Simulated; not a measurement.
# KVSe3 (model cell, started as cubic perovskite with V in the octahedra): following an unstable mode, part 2 of 3

Aim: this structure of KVSe3 (model cell, started as cubic perovskite with V in the octahedra) is to be tested for unstable modes, and one is followed downhill.

DFT PBEsol, scalar-relativistic, plane waves, PAW; PAW set soft_1.

So far, highest frequency on the path or at a solved wavevector (cm⁻¹): step 2 (response at finite wavevector) 256. Also lowest frequency on the path (cm⁻¹): step 2 -106.

The structure was built from a prototype and need not be the compound's stable phase.

### Step 4. The mode frozen in, largest atomic shift 0.32 Å

The atoms are moved along the unstable eigenvector, the largest shift by 0.32 Å, with the cell fixed.

File input.yaml:

```yaml
crystal:
  lattice:
    - [4.8592117424, 0.0, 0.0]
    - [0.0, 4.8592117424, 0.0]
    - [0.0, 0.0, 9.7184234848]
  atoms:
    - { symbol: K, position: [0.0, 0.0, 0.0] }
    - { symbol: K, position: [0.0, 0.0, 0.5] }
    - { symbol: V, position: [0.5469594021, 0.5461692941, 0.25] }
    - { symbol: V, position: [0.4530405979, 0.4538307059, 0.75] }
    - { symbol: Se, position: [0.5, 0.5, 0.0] }
    - { symbol: Se, position: [0.5, 0.5, 0.5] }
    - { symbol: Se, position: [0.4862171581, 0.0107095682, 0.25] }
    - { symbol: Se, position: [0.5137828419, -0.0107095682, 0.75] }
    - { symbol: Se, position: [0.010892844, 0.4864490591, 0.25] }
    - { symbol: Se, position: [-0.010892844, 0.5135509409, 0.75] }
kpoints:
  mp_grid: { grid: [8, 8, 4] }
hamiltonian:
  xc: pbesol
  pseudopotentials: { kind: paw, paw: { folder: soft_1 }, xc_functional: pbe }
scf:
  occupations: { method: methfessel_paxton, width: 0.2 }
output:
  forces: true
  stress: true
  eigenvalues: true
```

Run with:

```bash
$ dft run input.yaml --threads 8 --pin off --max-ram 16384MiB --backend cpu --events-out ev --progress --plain --runs-dir out
```

Numbers of over 12 decimals in the logs are rounded to 6 here.

Output:

```text
[...]
Crystal: 10 atoms, lattice volume = 229.471 Å³
Basis set: ecut = 420 eV, 4445 PW (Γ), exchange–correlation on 72×72×144 points (8 copies of the dense FFT grid, shifted against one another)
Bands: 84, of which v1, the nominal top of the filled ones, is band 70 counted from 1 (69 counted from 0)
Symmetry: 4 space group operations
[...]
k-points: 102 of 256
[...]
k-point 0: bands = [... 66 lower, 7.1933, 7.4593, 7.6502, 7.7603, 7.7754, 7.8130, 8.6164, 8.8793, ... 10 higher]
  k-point 1: bands = [... 66 lower, 6.9861, 7.2079, 7.2409, 7.3784, 8.2029, 8.3712, 8.8395, 9.0357, ... 10 higher]
  k-point 2: bands = [... 66 lower, 6.8027, 6.8027, 7.2506, 7.2506, 8.6860, 8.6860, 8.8895, 8.8895, ... 10 higher]
  k-point 101: bands = [... 66 lower, 7.8508, 7.8508, 8.7774, 8.7774, 8.9030, 8.9030, 9.0887, 9.0887, ... 10 higher]
[key lines of the parts left out:]
SCF converged after 12 iterations
Free energy (F): -41354.148502 eV
Fermi energy:    8.399241 eV
P = ⅓ Tr σ = 0.9620 GPa (9.620 kbar)
```

Run time: 16 s. Hardware: 8 threads of Arm Neoverse V2, shared host; peak memory 1.9 GiB; 2 min of CPU time.

Numbers from this step:

```yaml
pressure: 0.9620 GPa
energy_from_the_undistorted_cell: -11.51 meV/atom
```

The energy, extrapolated to zero smearing, is -11.51 meV/atom against the undistorted cell.

The run ends at a pressure of 0.96 GPa, with forces up to 0.24 eV/Å.

### Step 5. Energy along the mode, all amplitudes (two of the runs are shown above)

An imaginary frequency means negative curvature, so the energy should fall and then rise again as anharmonic terms take over.

Numbers from this step:

```
depth at the lowest point sampled  : 11.51 meV/atom
largest atomic shift at that point : 0.32 Å
```

Energy from the parent against largest atomic shift:

| largest atomic shift (Å) | energy from the parent (meV/atom) |
| --- | --- |
| 0.000 | 0 |
| 0.040 | -0.322 |
| 0.080 | -1.19 |
| 0.140 | -3.13 |
| 0.220 | -6.81 |
| 0.320 | -11.5 |
| 0.450 | -7.54 |
| 0.600 | 26.6 |

Displacement at unit largest shift by atom:

```csv
atom,x (Å),y (Å),z (Å),size
K1,0.000,0.000,0.000,0.000
K2,0.000,0.000,0.000,0.000
V3,0.713,0.701,0.000,1.000
V4,-0.713,-0.701,0.000,1.000
Se5,0.000,0.000,0.000,0.000
Se6,0.000,0.000,0.000,0.000
Se7,-0.209,0.163,0.000,0.265
Se8,0.209,-0.163,0.000,0.265
Se9,0.165,-0.206,0.000,0.264
Se10,-0.165,0.206,0.000,0.264
```

The lowest of the steps tried is at 0.32 Å, 11.5 meV/atom below the parent; the bottom of the well need not coincide with a step.

### Step 6. Relaxing from the distorted cell

Starting from the lowest point found, all atoms and the cell are let go, so that strain and other modes of the same symmetry can join in.

Changes to input.yaml since step 4:

```diff
@@ -27 +27,6 @@
   eigenvalues: true
+relax:
+  adjacent_minimum: "off"
+  f_tol: 0.002
+  max_steps: 120
+  cell: { stress_tol: 0.03 }
```

Output:

```text
[...]
Crystal: 10 atoms, lattice volume = 229.471 Å³
Basis set: ecut = 420 eV, 4445 PW (Γ), exchange–correlation on 72×72×144 points (8 copies of the dense FFT grid, shifted against one another)
Bands: 84, of which v1, the nominal top of the filled ones, is band 70 counted from 1 (69 counted from 0)
Symmetry: 4 space group operations
[...]
k-points: 102 of 256
[...]
SCF iter   1: F=—  HF=-41364.097881 eV  |F-HF|=—  |Δ(HF+E_count)|=         —  Δρ=2.01e-1  dr2=1.55e2  ethr=3.10e-3  ⟨swp⟩=6.7  Hψ=30480  notcnv=0
[...]
SCF iter  12: F=-41354.148502 eV  HF=-41354.148502 eV  |F-HF|=2.09e-8  |Δ(HF+E_count)|=   5.43e-8  S|Δr|=    0.00e0  Δρ=3.40e-6  dr2=4.30e-8  ethr=7.14e-11  ⟨swp⟩=12.3  Hψ=39097  notcnv=0
SCF 1 converged in 12 iterations: F = -41354.148502 eV  dr2 = 4.30e-8
[...]
relax step   1: F+E_penalty+E_count = -41354.14850227 eV  Δ(F+E_penalty+E_count) = +0.000e0 eV  max|allowed force component| = 2.354e-1 eV/Å  Δτ_max = 0.0000 Å  P = +0.962 GPa  Ω = 229.471 Å³  (12 SCF iters, dr2 threshold 1.00e-7 eV, accepted)
Crystal: 10 atoms, lattice volume = 231.523 Å³
Basis set: ecut = 420 eV, 4529 PW (Γ), exchange–correlation on 72×72×144 points (8 copies of the dense FFT grid, shifted against one another)
[...]
SCF iter   7: F=-41354.218341 eV  HF=-41354.218341 eV  |F-HF|=2.13e-7  |Δ(HF+E_count)|=   6.53e-7  S|Δr|=    0.00e0  Δρ=8.47e-6  dr2=2.41e-7  ethr=7.14e-10  ⟨swp⟩=7.0  Hψ=38076  notcnv=0
SCF 2 converged in 7 iterations: F = -41354.218341 eV  dr2 = 2.41e-7
relax step   2: F+E_penalty+E_count = -41354.21834083 eV  Δ(F+E_penalty+E_count) = -6.984e-2 eV  max|allowed force component| = 1.536e-1 eV/Å  Δτ_max = 0.1059 Å  P = -0.003 GPa  Ω = 231.523 Å³  energy of the carried Pulay correction = -3.824e-4 eV  (7 SCF iters, dr2 threshold 1.00e-6 eV, accepted)
Crystal: 10 atoms, lattice volume = 233.556 Å³
Basis set: ecut = 420 eV, 4559 PW (Γ), exchange–correlation on 72×72×144 points (8 copies of the dense FFT grid, shifted against one another)
[...]
SCF iter   7: F=-41354.248614 eV  HF=-41354.248614 eV  |F-HF|=2.22e-8  |Δ(HF+E_count)|=   1.98e-7  S|Δr|=    0.00e0  Δρ=5.14e-6  dr2=3.89e-8  ethr=7.14e-10  ⟨swp⟩=6.8  Hψ=38156  notcnv=0
SCF 3 converged in 7 iterations: F = -41354.248614 eV  dr2 = 3.89e-8
relax step   3: F+E_penalty+E_count = -41354.24861439 eV  Δ(F+E_penalty+E_count) = -3.027e-2 eV  max|allowed force component| = 1.995e-1 eV/Å  Δτ_max = 0.0638 Å  P = -0.393 GPa  Ω = 233.556 Å³  energy of the carried Pulay correction = -7.581e-4 eV  (7 SCF iters, dr2 threshold 1.00e-6 eV, accepted)
[... from here on, the SCF cycles and remarks between the steps are left out ...]
relax step   4: F+E_penalty+E_count = -41354.27971535 eV  Δ(F+E_penalty+E_count) = -3.110e-2 eV  max|allowed force component| = 1.782e-1 eV/Å  Δτ_max = 0.0672 Å  P = -0.153 GPa  Ω = 234.229 Å³  energy of the carried Pulay correction = -8.817e-4 eV  (6 SCF iters, dr2 threshold 1.00e-6 eV, accepted)
relax step   5: F+E_penalty+E_count = -41354.29485595 eV  Δ(F+E_penalty+E_count) = -1.514e-2 eV  max|allowed force component| = 1.758e-2 eV/Å  Δτ_max = 0.0432 Å  P = +0.060 GPa  Ω = 237.105 Å³  energy of the carried Pulay correction = -1.406e-3 eV  (6 SCF iters, dr2 threshold 1.00e-6 eV, accepted)
relax step   6: F+E_penalty+E_count = -41354.29547169 eV  Δ(F+E_penalty+E_count) = -6.157e-4 eV  max|allowed force component| = 1.439e-2 eV/Å  Δτ_max = 0.0129 Å  P = +0.054 GPa  Ω = 237.512 Å³  energy of the carried Pulay correction = -1.480e-3 eV  (6 SCF iters, dr2 threshold 5.01e-8 eV, accepted)
relax step   7: F+E_penalty+E_count = -41354.29572099 eV  Δ(F+E_penalty+E_count) = -2.493e-4 eV  max|allowed force component| = 5.015e-3 eV/Å  Δτ_max = 0.0029 Å  P = +0.009 GPa  Ω = 237.792 Å³  energy of the carried Pulay correction = -1.530e-3 eV  (6 SCF iters, dr2 threshold 2.49e-8 eV, accepted)
relax step   8: F+E_penalty+E_count = -41354.29601083 eV  Δ(F+E_penalty+E_count) = -2.898e-4 eV  max|allowed force component| = 1.253e-2 eV/Å  Δτ_max = 0.0034 Å  P = -0.000 GPa  Ω = 237.970 Å³  energy of the carried Pulay correction = -1.562e-3 eV  (6 SCF iters, dr2 threshold 8.51e-9 eV, accepted)
relax step   9: F+E_penalty+E_count = -41354.29703067 eV  Δ(F+E_penalty+E_count) = -1.020e-3 eV  max|allowed force component| = 2.198e-2 eV/Å  Δτ_max = 0.0066 Å  P = -0.008 GPa  Ω = 238.067 Å³  energy of the carried Pulay correction = -1.580e-3 eV  (7 SCF iters, dr2 threshold 9.81e-9 eV, accepted)
relax step  10: F+E_penalty+E_count = -41354.30272362 eV  Δ(F+E_penalty+E_count) = -5.693e-3 eV  max|allowed force component| = 3.385e-2 eV/Å  Δτ_max = 0.0151 Å  P = +0.005 GPa  Ω = 238.103 Å³  energy of the carried Pulay correction = -1.586e-3 eV  (7 SCF iters, dr2 threshold 3.02e-8 eV, accepted)
relax step  11: F+E_penalty+E_count = -41354.34797378 eV  Δ(F+E_penalty+E_count) = -4.525e-2 eV  max|allowed force component| = 1.300e-1 eV/Å  Δτ_max = 0.0648 Å  P = +0.072 GPa  Ω = 241.170 Å³  energy of the carried Pulay correction = -2.136e-3 eV  (8 SCF iters, dr2 threshold 1.42e-7 eV, accepted)
relax step  12: F+E_penalty+E_count = -41354.42856688 eV  Δ(F+E_penalty+E_count) = -8.059e-2 eV  max|allowed force component| = 2.261e-1 eV/Å  Δτ_max = 0.0716 Å  P = +0.532 GPa  Ω = 242.485 Å³  energy of the carried Pulay correction = -2.369e-3 eV  (8 SCF iters, dr2 threshold 1.00e-6 eV, accepted)
relax step  13: F+E_penalty+E_count = -41354.34404837 eV  Δ(F+E_penalty+E_count) = +8.452e-2 eV  max|allowed force component| = 9.389e-1 eV/Å  Δτ_max = 0.0930 Å  P = -1.097 GPa  Ω = 247.448 Å³  energy of the carried Pulay correction = -3.239e-3 eV  (7 SCF iters, dr2 threshold 1.00e-6 eV, rejected (line search))
relax step  14: F+E_penalty+E_count = -41354.43494158 eV  Δ(F+E_penalty+E_count) = -6.375e-3 eV  max|allowed force component| = 8.522e-2 eV/Å  Δτ_max = 0.0968 Å  P = -0.021 GPa  Ω = 244.600 Å³  energy of the carried Pulay correction = -2.742e-3 eV  (10 SCF iters, accepted)
relax step  15: F+E_penalty+E_count = -41354.43344686 eV  Δ(F+E_penalty+E_count) = +1.495e-3 eV  max|allowed force component| = 1.181e-1 eV/Å  Δτ_max = 0.0385 Å  P = -0.262 GPa  Ω = 247.048 Å³  energy of the carried Pulay correction = -3.169e-3 eV  (6 SCF iters, dr2 threshold 4.54e-7 eV, rejected (line search))
relax step  16: F+E_penalty+E_count = -41354.44109965 eV  Δ(F+E_penalty+E_count) = -6.158e-3 eV  max|allowed force component| = 2.591e-2 eV/Å  Δτ_max = 0.0384 Å  P = +0.054 GPa  Ω = 244.726 Å³  energy of the carried Pulay correction = -2.764e-3 eV  (10 SCF iters, accepted)
relax step  17: F+E_penalty+E_count = -41354.44101210 eV  Δ(F+E_penalty+E_count) = +8.755e-5 eV  max|allowed force component| = 5.399e-2 eV/Å  Δτ_max = 0.0383 Å  P = -0.145 GPa  Ω = 245.821 Å³  energy of the carried Pulay correction = -2.956e-3 eV  (7 SCF iters, dr2 threshold 5.24e-8 eV, accepted)
relax step  18: F+E_penalty+E_count = -41354.44235472 eV  Δ(F+E_penalty+E_count) = -1.343e-3 eV  max|allowed force component| = 1.990e-2 eV/Å  Δτ_max = 0.0168 Å  P = +0.037 GPa  Ω = 245.114 Å³  energy of the carried Pulay correction = -2.832e-3 eV  (6 SCF iters, dr2 threshold 2.08e-7 eV, accepted)
relax step  19: F+E_penalty+E_count = -41354.44248292 eV  Δ(F+E_penalty+E_count) = -1.282e-4 eV  max|allowed force component| = 9.770e-3 eV/Å  Δτ_max = 0.0118 Å  P = +0.004 GPa  Ω = 245.140 Å³  energy of the carried Pulay correction = -2.837e-3 eV  (6 SCF iters, dr2 threshold 2.48e-8 eV, accepted)
relax step  20: F+E_penalty+E_count = -41354.44251138 eV  Δ(F+E_penalty+E_count) = -2.846e-5 eV  max|allowed force component| = 2.620e-3 eV/Å  Δτ_max = 0.0032 Å  P = -0.001 GPa  Ω = 245.252 Å³  energy of the carried Pulay correction = -2.856e-3 eV  (5 SCF iters, dr2 threshold 5.97e-9 eV, accepted)
relax step  21: F+E_penalty+E_count = -41354.44251710 eV  Δ(F+E_penalty+E_count) = -5.720e-6 eV  max|allowed force component| = 1.523e-3 eV/Å  Δτ_max = 0.0006 Å  P = +0.002 GPa  Ω = 245.230 Å³  energy of the carried Pulay correction = -2.852e-3 eV  (5 SCF iters, dr2 threshold 4.29e-10 eV, accepted)
relax step  22: F+E_penalty+E_count = -41354.47173626 eV  Δ(F+E_penalty+E_count) = -2.922e-2 eV  max|allowed force component| = 1.020e-2 eV/Å  Δτ_max = 0.0000 Å  P = +0.186 GPa  Ω = 245.230 Å³  stress off target by 5.09e-1 GPa  SCF on the basis re-selected at this cell (its energy is not comparable with the rows above)  (9 SCF iters)
relax step  23: F+E_penalty+E_count = -41354.47831423 eV  Δ(F+E_penalty+E_count) = -6.578e-3 eV  max|allowed force component| = 1.614e-2 eV/Å  Δτ_max = 0.0177 Å  P = +0.114 GPa  Ω = 246.819 Å³  energy of the carried Pulay correction = -2.631e-4 eV  (5 SCF iters, dr2 threshold 6.48e-7 eV, accepted)
relax step  24: F+E_penalty+E_count = -41354.48236363 eV  Δ(F+E_penalty+E_count) = -4.049e-3 eV  max|allowed force component| = 9.920e-3 eV/Å  Δτ_max = 0.0218 Å  P = +0.037 GPa  Ω = 249.266 Å³  energy of the carried Pulay correction = -6.953e-4 eV  (6 SCF iters, dr2 threshold 2.65e-7 eV, accepted)
relax step  25: F+E_penalty+E_count = -41354.48247496 eV  Δ(F+E_penalty+E_count) = -1.113e-4 eV  max|allowed force component| = 6.508e-3 eV/Å  Δτ_max = 0.0052 Å  P = -0.002 GPa  Ω = 249.729 Å³  energy of the carried Pulay correction = -7.827e-4 eV  (6 SCF iters, dr2 threshold 1.75e-8 eV, accepted)
relax step  26: F+E_penalty+E_count = -41354.48236633 eV  Δ(F+E_penalty+E_count) = +1.086e-4 eV  max|allowed force component| = 1.372e-2 eV/Å  Δτ_max = 0.0084 Å  P = -0.018 GPa  Ω = 249.870 Å³  energy of the carried Pulay correction = -8.109e-4 eV  (7 SCF iters, dr2 threshold 2.65e-9 eV, rejected (line search))
relax step  27: F+E_penalty+E_count = -41354.48253921 eV  Δ(F+E_penalty+E_count) = -6.425e-5 eV  max|allowed force component| = 2.861e-3 eV/Å  Δτ_max = 0.0041 Å  P = +0.002 GPa  Ω = 249.736 Å³  energy of the carried Pulay correction = -7.841e-4 eV  (9 SCF iters, accepted)
relax step  28: F+E_penalty+E_count = -41354.48254619 eV  Δ(F+E_penalty+E_count) = -6.986e-6 eV  max|allowed force component| = 2.736e-3 eV/Å  Δτ_max = 0.0026 Å  P = +0.002 GPa  Ω = 249.755 Å³  energy of the carried Pulay correction = -7.883e-4 eV  (6 SCF iters, dr2 threshold 5.12e-10 eV, accepted)
relax step  29: F+E_penalty+E_count = -41354.48254773 eV  Δ(F+E_penalty+E_count) = -1.541e-6 eV  max|allowed force component| = 1.314e-3 eV/Å  Δτ_max = 0.0009 Å  P = -0.003 GPa  Ω = 249.763 Å³  energy of the carried Pulay correction = -7.897e-4 eV  (6 SCF iters, dr2 threshold 4.68e-10 eV, accepted)
[...]
SCF iter   8: F=-41354.483482 eV  HF=-41354.483482 eV  |F-HF|=7.28e-12  |Δ(HF+E_count)|=  2.18e-11  S|Δr|=    0.00e0  Δρ=3.02e-8  dr2=1.20e-12  ethr=1.00e-12  ⟨swp⟩=4.5  Hψ=29694  notcnv=0
SCF 30 converged in 8 iterations: F = -41354.483482 eV  dr2 = 1.20e-12
relax step  30: F+E_penalty+E_count = -41354.48348196 eV  Δ(F+E_penalty+E_count) = -9.342e-4 eV  max|allowed force component| = 1.509e-3 eV/Å  Δτ_max = 0.0000 Å  P = -0.005 GPa  Ω = 249.763 Å³  stress off target by 8.27e-3 GPa  SCF on the basis re-selected at this cell (its energy is not comparable with the rows above)  (8 SCF iters)
[...]
SCF converged after 8 iterations
[...]
Free energy (F): -41354.483482 eV
[...]
Internal energy: -41354.501883 eV  (E = F + TS)
E sigma→0 (E₀):  -41354.488082 eV
Entropy (-TS):   0.018401 eV (1.840 meV/atom)
Fermi energy:    7.499420 eV
Step filling:    the computed levels leave a gap of 0.0157 eV = 0.1 smearing widths at the electron count; against every level under it full and every level over it empty, smearing changes F+E_penalty+E_count by +8.611 meV and its σ→0 estimate by +4.011 meV
[...]
--- Forces (eV/Å), atoms counted from 1 ---
  atom   1  K      0.00000000    -0.00000000    -0.00000000
  atom   2  K      0.00000000    -0.00000000     0.00000000
  atom   3  V      0.00055362     0.00010937     0.00000000
  atom   4  V     -0.00055362    -0.00010937     0.00000000
  atom   5  Se     0.00000000     0.00000000     0.00000000
  atom   6  Se     0.00000000     0.00000000    -0.00000000
  atom   7  Se     0.00042215    -0.00008630     0.00000000
  atom   8  Se    -0.00042215     0.00008630     0.00000000
  atom   9  Se    -0.00150914     0.00007264     0.00000000
  atom  10  Se     0.00150914    -0.00007264     0.00000000
  max |Σ_I F_I| component: 0.00e0 eV/Å
--- Stress (GPa, compression-positive) ---
       -0.000607       0.002315       0.000000
        0.002315      -0.006007       0.000000
        0.000000       0.000000      -0.008272
  P = ⅓ Tr σ = -0.0050 GPa (-0.050 kbar)
--- Band table (eV; the first three rows and the last of 102) ---
  k-point 0: bands = [... 66 lower, 5.8573, 6.1404, 6.5430, 6.8540, 7.0113, 7.4084, 7.5838, 8.5258, ... 10 higher]
  k-point 1: bands = [... 66 lower, 5.6449, 6.0283, 6.2126, 6.3643, 7.6166, 7.6561, 7.9142, 8.4599, ... 10 higher]
  k-point 2: bands = [... 66 lower, 5.5126, 5.5126, 6.0772, 6.0772, 8.0896, 8.0896, 8.2401, 8.2401, ... 10 higher]
  k-point 101: bands = [... 66 lower, 6.7838, 6.7838, 7.2540, 7.2540, 7.5947, 7.5947, 7.8591, 7.8591, ... 10 higher]
--- Relaxed structure (28 steps of the walk, 25 accepted, 2 SCFs on fresh bases) ---
  F+E_penalty+E_count = -41354.48348196 eV   max|allowed force component| = 1.509e-3 eV/Å   (the final SCF, on the basis selected at the relaxed cell)
  cell:  # Å, volume = 249.7625 Å³
    - [5.825299, 0.248607, 0.0]
    - [0.248607, 4.672421, 0.0]
    - [0.0, 0.0, 9.197174]
  atoms:
    - { symbol: K, position: [0, -3.6536400378554814e-19, 0] }
    - { symbol: K, position: [0, -3.6536400378554814e-19, 0.5] }
    - { symbol: V, position: [0.599183, 0.563346, 0.25] }
    - { symbol: V, position: [0.400817, 0.436654, 0.75] }
    - { symbol: Se, position: [0.5, 0.5, 0] }
    - { symbol: Se, position: [0.5, 0.5, 0.5] }
    - { symbol: Se, position: [0.477408, 0.050729, 0.25] }
    - { symbol: Se, position: [0.522592, -0.050729, 0.75] }
    - { symbol: Se, position: [-0.017313, 0.514022, 0.25] }
    - { symbol: Se, position: [0.017313, 0.485978, 0.75] }
```

Elapsed: 7.8 min, on 8 threads; peak memory 2.1 GiB.

The steps of the relaxation (22 of 30):

| step | energy less that of the first step (eV) | largest force component (eV/Å) | pressure (GPa) | volume (Å³) |
| --- | --- | --- | --- | --- |
| 1 | 0.0000 | 0.2354 | 0.96 | 229.47 |
| 2 | -0.0698 | 0.1536 | 0.00 | 231.52 |
| 4 | -0.1312 | 0.1782 | -0.15 | 234.23 |
| 5 | -0.1464 | 0.0176 | 0.06 | 237.10 |
| 7 | -0.1472 | 0.0050 | 0.01 | 237.79 |
| 8 | -0.1475 | 0.0125 | 0.00 | 237.97 |
| 9 | -0.1485 | 0.0220 | -0.01 | 238.07 |
| 11 | -0.1995 | 0.1300 | 0.07 | 241.17 |
| 12 | -0.2801 | 0.2261 | 0.53 | 242.49 |
| 13 | -0.1955 | 0.9389 | -1.10 | 247.45 |
| 15 | -0.2849 | 0.1181 | -0.26 | 247.05 |
| 16 | -0.2926 | 0.0259 | 0.05 | 244.73 |
| 18 | -0.2939 | 0.0199 | 0.04 | 245.11 |
| 19 | -0.2940 | 0.0098 | 0.00 | 245.14 |
| 20 | -0.2940 | 0.0026 | 0.00 | 245.25 |
| 22* | -0.3232 | 0.0102 | 0.19 | 245.23 |
| 23 | -0.3298 | 0.0161 | 0.11 | 246.82 |
| 24 | -0.3339 | 0.0099 | 0.04 | 249.27 |
| 26 | -0.3339 | 0.0137 | -0.02 | 249.87 |
| 27 | -0.3340 | 0.0029 | 0.00 | 249.74 |
| 29 | -0.3340 | 0.0013 | 0.00 | 249.76 |
| 30* | -0.3350 | 0.0015 | 0.00 | 249.76 |

Relaxation steps marked * repeat the geometry before them on a plane-wave basis chosen anew for their cell, so energy and pressure can jump there. Other such steps can lie between the rows shown. Relaxation steps 13, 15, 26 were tried and not accepted.

The run keeps the 4 symmetry operations that it works with, so distortions that break them were not tested.

```
     cell as run  before  after   change
           a (Å)   4.859  5.831  +20.0 %
           b (Å)   4.859  4.679   -3.7 %
           c (Å)   9.718  9.197   -5.4 %
           γ (°)   90.00  84.51   -6.1 %
volume (Å³/atom)   22.95  24.98   +8.8 %
```

The atoms that moved most (Å, as changes of fractional coordinates times the final cell):

| atom | dx | dy | dz | length |
| --- | --- | --- | --- | --- |
| V3 | 0.308 | 0.093 | 0.000 | 0.322 |
| V4 | -0.308 | -0.093 | 0.000 | 0.322 |
| Se9 | -0.157 | 0.122 | 0.000 | 0.199 |
| Se10 | 0.157 | -0.122 | 0.000 | 0.199 |
| Se7 | -0.041 | 0.185 | 0.000 | 0.189 |
| Se8 | 0.041 | -0.185 | 0.000 | 0.189 |

This step gave:

- pressure: -0.004962 GPa
- volume per atom: 24.98 Å³

The distorted start has space group P2_1/m; the relaxation ends in P2_1/m.

(Continued in part 3 of 3.)

[Logs are printed without paths, hosts, clocks, repeated set-up lines and the standing remarks that a program may print on its own settings, such as how far it seeks lower states.]

[Hosts, paths, dates, database ids (printed as entryN), source tags and the programs' standing remarks are cut or masked in the printed files.]
